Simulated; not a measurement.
# What CuCl (model cell, started as CsCl type) distorts into, part 2 of 2

Aim: this structure of CuCl (model cell, started as CsCl type) is to be tested for unstable modes, and one is followed downhill.

DFT PBEsol, scalar-relativistic, plane waves, PAW; PAW set soft_1.

So far. Step 5 (Energy along the mode, all amplitudes (two of the runs …): The lowest of the steps tried is the last one, at 0.6 Å, 174 meV/atom below the parent; the bottom of the well need not coincide with a step. Step 7 (The new phase in its own primitive cell): The largest force component left is 0.079 meV/Å and the pressure is 0.001 GPa, within the tolerances set. The cell now holds 20.99 Å³/atom. The relaxed cell has a, b, c = 5.000, 12.907, 5.204 Å (conventional setting).

The structure was built from a prototype and need not be the compound's stable phase.

### Step 8. Modes of the new phase, k-mesh 6×6×6, occupations fixed

A relaxed structure may still be a saddle point, so its zone-centre modes are computed. The response to a homogeneous field gives the Born charges and the dielectric tensor.

input.yaml reads:

```yaml
crystal:
  lattice:
    - [2.5001687681, -6.453253156, 0.0]
    - [2.5001687681, 6.453253156, 0.0]
    - [0.0, 0.0, 5.2035111462]
  atoms:
    - { symbol: Cu, position: [0.25, 0.25, 0.0] }
    - { symbol: Cu, position: [0.75, 0.75, 0.0] }
    - { symbol: Cu, position: [0.5, 0.0, 0.0] }
    - { symbol: Cu, position: [0.0, 0.5, 0.0] }
    - { symbol: Cl, position: [0.3791762304, 0.6208237696, 0.7664997382] }
    - { symbol: Cl, position: [0.8791762304, 0.1208237696, 0.2335002618] }
    - { symbol: Cl, position: [0.6208237696, 0.3791762304, 0.2335002618] }
    - { symbol: Cl, position: [0.1208237696, 0.8791762304, 0.7664997382] }
kpoints:
  mp_grid: { grid: [6, 6, 6] }
hamiltonian:
  xc: pbesol
  pseudopotentials: { kind: paw, paw: { folder: soft_1 }, xc_functional: pbe }
scf:
  occupations: { method: fixed }
output:
  eigenvalues: true
phonons:
  method: dfpt
  dielectric: true
  rigid_motions: translations
```

Started as:

```sh
dft run input.yaml --threads 4 --pin off --max-ram 10240MiB --backend cpu --events-out ev --progress --plain --runs-dir out
```

Elapsed: 11 min, on 4 threads of Arm Neoverse V1, shared host; peak memory 4.5 GiB; 44 min of CPU time.

This step gave:

```
sum-rule residual before enforcement                    : 7.46e-5 eV/Å²
miss of the charge sum rule                             : 0.005856 e
estimated error of the dielectric tensor                : 0.01962
estimated error of the Born charges                     : 0.02160 e
point group                                             : mmm
highest optical mode at the zone centre (no LO-TO term) : 261.2 cm⁻¹
lowest optical zone-centre mode                         : -89.91 cm⁻¹
mean high-frequency dielectric constant                 : 4.547
largest Born charge (third of the trace)                : 1.01 e
top of the zone-centre spectrum with the field          : 261.2 cm⁻¹
```

Patterns of degenerate modes are one choice out of their space. Modes at Γ, with each element's share of the kinetic energy (negative means imaginary):

| mode | frequency (cm⁻¹) | symmetry | Cu % | Cl % |
| --- | --- | --- | --- | --- |
| 1 | -89.9 | B3g | 0 | 100 |
| 2 | -17.6 | B1g | 56 | 44 |
| 3 | 0.0 | acoustic | 64 | 36 |
| 4 | 0.0 | acoustic | 64 | 36 |
| 5 | 0.0 | acoustic | 64 | 36 |
| 6 | 27.5 | B3u | 90 | 10 |
| 7 | 34.3 | B1u | 94 | 6 |
| 8 | 39.8 | Au | 92 | 8 |
| 9 | 57.0 | B2u | 61 | 39 |
| 10 | 57.1 | B1g | 44 | 56 |
| 11 | 59.1 | B3u | 94 | 6 |
| 12 | 73.0 | B2g | 79 | 21 |
| 13 | 97.6 | B3u | 51 | 49 |
| 14 | 129.7 | B3g | 52 | 48 |
| 15 | 144.1 | B1u | 57 | 43 |
| 16 | 157.1 | B2u | 37 | 63 |
| 17 | 188.3 | Au | 8 | 92 |
| 18 | 194.1 | B1u | 38 | 62 |
| 19 | 205.6 | Ag | 0 | 100 |
| 20 | 205.9 | B2g | 21 | 79 |
| 21 | 233.6 | B3g | 48 | 52 |
| 22 | 238.7 | B2u | 39 | 61 |
| 23 | 242.0 | B1u | 47 | 53 |
| 24 | 261.2 | Ag | 0 | 100 |

Displacements in mode 1 (-89.9 cm⁻¹), the largest set to 1:
```
Cu1  0.02  0.00  0.00
Cu2 -0.02  0.00  0.00
Cu3  0.00  0.00  0.00
Cu4  0.00  0.00  0.00
Cl5  0.00  1.00  0.79
Cl6  0.00 -1.00  0.79
Cl7  0.00 -1.00 -0.79
Cl8  0.00  1.00 -0.79
```

Displacements in mode 21 (233.6 cm⁻¹), the largest set to 1:
```
Cu1 -1.00  0.00  0.00
Cu2  1.00  0.00  0.00
Cu3  0.00  0.00  0.00
Cu4  0.00  0.00  0.00
Cl5  0.00  0.62 -0.76
Cl6  0.00 -0.62 -0.76
Cl7  0.00 -0.62  0.76
Cl8  0.00  0.62  0.76
```

Optical modes at the zone centre, without and with the macroscopic field of the longitudinal modes; each column is sorted by frequency, so a row need not hold one and the same mode. Modes with and without the field, by row:

| rank among optical modes | no field (cm⁻¹) | q along (1, 0, 0) (cm⁻¹) | q along (0, 1, 0) (cm⁻¹) | q along (0, 0, 1) (cm⁻¹) |
| --- | --- | --- | --- | --- |
| 1 | -89.9 | -89.9 | -89.9 | -89.9 |
| 2 | -17.6 | -17.6 | -17.6 | -17.6 |
| 3 | 27.5 | 34.3 | 27.5 | 27.5 |
| 4 | 34.3 | 39.8 | 34.3 | 34.6 |
| 5 | 39.8 | 40 | 39.8 | 39.8 |
| 6 | 57 | 57 | 57 | 57 |
| 7 | 57.1 | 57.1 | 57.1 | 57.1 |
| 8 | 59.1 | 59.6 | 59.1 | 59.1 |
| 9 | 73 | 73 | 73 | 73 |
| 10 | 97.6 | 129.7 | 97.6 | 97.6 |
| 11 | 129.7 | 132 | 129.7 | 129.7 |
| 12 | 144.1 | 144.1 | 144.1 | 148.2 |
| 13 | 157.1 | 157.1 | 188.3 | 157.1 |
| 14 | 188.3 | 188.3 | 194.1 | 188.3 |
| 15 | 194.1 | 194.1 | 202.6 | 201.9 |
| 16 | 205.6 | 205.6 | 205.6 | 205.6 |
| 17 | 205.9 | 205.9 | 205.9 | 205.9 |
| 18 | 233.6 | 233.6 | 233.6 | 233.6 |
| 19 | 238.7 | 238.7 | 242 | 238.7 |
| 20 | 242 | 242 | 246.3 | 242.8 |
| 21 | 261.2 | 261.2 | 261.2 | 261.2 |

Born charge (rows field, columns displacement) (e), principal values of the symmetric part by kind of site:

| atom | atoms with these values | low | middle | high | mean |
| --- | --- | --- | --- | --- | --- |
| Cu1 | 2 | 0.56 | 0.89 | 1.28 | 0.91 |
| Cu3 | 2 | 0.28 | 1.13 | 1.62 | 1.01 |
| Cl5 | 4 | -1.45 | -0.91 | -0.52 | -0.96 |

In full for Cu3:

```
0.93 0.00 0.43
0.00 1.62 0.00
0.28 0.00 0.48
```

High-frequency dielectric tensor:

```
5.07 0.00 0.00
0.00 5.43 0.00
0.00 0.00 3.14
```

Transverse modes; imaginary modes are left out. Infrared lines, with heights relative to the strongest:

| position (cm⁻¹) | lines merged | relative intensity |
| --- | --- | --- |
| 28 | 1 | 8.4 |
| 34 | 1 | 0.1 |
| 40 | 1 | 0.0 |
| 57 | 2 | 0.0 |
| 59 | 1 | 0.5 |
| 73 | 1 | 0.0 |
| 98 | 1 | 36 |
| 130 | 1 | 0.0 |
| 144 | 1 | 4.5 |
| 157 | 1 | 100 |
| 188 | 1 | 0.0 |
| 194 | 1 | 9.4 |
| 206 | 2 | 0.0 |
| 234 | 1 | 0.0 |
| 239 | 1 | 10 |
| 242 | 1 | 1.0 |
| 261 | 1 | 0.0 |

Before it was imposed, the acoustic sum rule was missed by 7.5e-5 eV/Å² and the charge sum rule by 0.0059 e. Small misses are needed for a sound result but don't prove that mesh and cutoff are converged. The lowest optical mode is imaginary, 89.9i cm⁻¹, so the energy falls along it.

### Step 9. The phases reached

The phases reached along the modes that were followed are set side by side.

Energies are those of the first relaxation, on the mesh of the frozen mode; space group, volume and gap are those of the last relaxation. Phases, by row:

| mode frozen in | space group | energy from parent (meV/atom) | volume (Å³/atom) | gap on mesh (eV) | lowest zone-centre optical mode (cm⁻¹) | largest shift (Å) |
| --- | --- | --- | --- | --- | --- | --- |
| parent | Pm-3m | 0 | 15.11 | 0 | – | – |
| q = (0, -0.5, -0.5), 209i cm⁻¹ | P4/nmm | -388.4 | 19.42 | 1.054 | 31.6 | 1.394 |
| q = (0, 0.25, -0.5), 188i cm⁻¹ | Cmme | -290.2 | 20.99 | 1.016 | -89.9 | 1.403 |

### Step 10. What came out

| Item | Value |
| --- | --- |
| unstable mode of the parent | q = (0, 0.25, -0.5), 188i cm⁻¹ |
| depth at the lowest point sampled | 174 meV/atom |
| largest atomic shift at that point | 0.6 Å |
| space group reached (within 0.01 Å) | Cmme |
| energy gained over the parent (first relaxation, on the mesh of the frozen mode) | 290 meV/atom |
| volume per atom, phase reached | 21.0 Å³ |
| gap on the k-mesh, phase reached | 1.02 eV |
| lowest optical zone-centre mode, phase reached | -89.9 cm⁻¹ |
| highest optical mode at the zone centre (no LO-TO term), phase reached | 261 cm⁻¹ |

**Reading.** Along this mode the structure falls into Cmme, 290 meV/atom below the parent. At the parent's cell the well is 174.4 meV/atom deep on the steps tried, with its lowest point at a shift of 0.6 Å. That is the last step tried, so the steps alone don't bracket the bottom of the well. Relaxing atoms and cell changes the gain by +115.78 meV/atom against the lowest step (energies at zero smearing). The new phase still has an imaginary mode at the zone centre of its cell, so it is a saddle point on the way to a lower structure. Of the 2 patterns followed to their end from this parent, this one ends 98.2 meV/atom above the lowest, P4/nmm. Each path keeps the symmetry of its pattern, so a lower phase may lie along a pattern not tried. With no gap, or one that is small against the smearing, the frequencies hang on the k mesh and the smearing, most of all near Kohn anomalies. A semilocal functional can close a gap that the real compound would have, so the metallic treatment may be an artefact of the level. The PAW files were made for PBE and serve the other functionals too. A phonon run warned that its eigensolver left some bands unconverged in a pass. The starting cell was built on a prototype and not taken from a measurement, so the phase need not exist.

[Logs are printed without paths, hosts, clocks, repeated set-up lines and the standing remarks that a program may print on its own settings, such as how far it seeks lower states.]

[Hosts, paths, dates, database ids (printed as entryN), source tags and the programs' standing remarks are cut or masked in the printed files.]
